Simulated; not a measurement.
Consider WS2 (2H monolayer).

The cell holds 3 atoms: 1 W and 2 S. Cell: a = 3.124 Å, b = 3.124 Å, c = 29.500 Å, α = 90.0°, β = 90.0°, γ = 120.0°. Vacuum lies along c.

```xyz
3
Lattice="3.1237 0.0000 0.0000 -1.5618 2.7052 0.0000 0.0000 0.0000 29.5000" Properties=species:S:1:pos:R:3
W     0.0000    1.8034   14.7500
S     1.5618    0.9017   16.3226
S     1.5618    0.9017   13.1774
```

The structure was relaxed with PBEsol-D3(BJ). The runs that relaxed it are not among those shown. Spin-orbit coupling is left out unless a run names it. PAW set soft_2, made with PBE.

Gaps computed with an electronic-structure code without a self-energy: PBEsol 1.99 eV and HSE06 2.56 eV.

Q: Estimate the G0W0@PBEsol gap with 9×9×1 mesh, 483 empty bands, screening to 90 eV, default PAW files.

About 2.86 eV: on its mesh the run moves the gap from 2.04 eV by +0.83 eV. A band edge moves to another state on the way. Among the scalar-relativistic levels given, HSE06 is nearest (−0.30 eV). Bands and cutoff are finite, so the gap is not at the basis limit. The miss can reach some tenths of an eV and take either sign; the mesh is an error of its own. The mesh in the plane is coarse for a sheet; gap and any exciton binding can still move on denser ones. The many-body steps are scalar-relativistic: spin-orbit coupling is not in them.

What the underlying runs cost (WS2, 3 atoms, k-mesh 9×9×1, cutoff 420 eV), all on 1 × NVIDIA H100 80GB HBM3 (shared by up to 6 runs) with 3 threads of AMD EPYC 7R13 (Zen 3), shared host:

| run | level | empty bands | screening cutoff | frequencies | wall time |
| --- | --- | --- | --- | --- | --- |
| SCF and bands | PBEsol | – | – | – | 4.7 s |
| G0W0 | PBEsol | 483 | 90 eV | contour deformation | 54 s |
| SCF and bands | HSE06 | – | – | – | 33 s |

[Paths, hosts, dates, memory and timing lines, banners, echoed tables and standing remarks are left out of the program output.]

[Logs are printed without paths, hosts, clocks, repeated set-up lines and the standing remarks that a program may print on its own settings, such as how far it seeks lower states.]

[Runs of the session that timed out or met a known fault of the program may be left out.]

[Cells called generated may have been cut or substituted from an entry of the Crystallography Open Database or the Materials Project.]

[Hosts, paths, dates, database ids (printed as entryN), source tags and the programs' standing remarks are cut or masked in the printed files.]
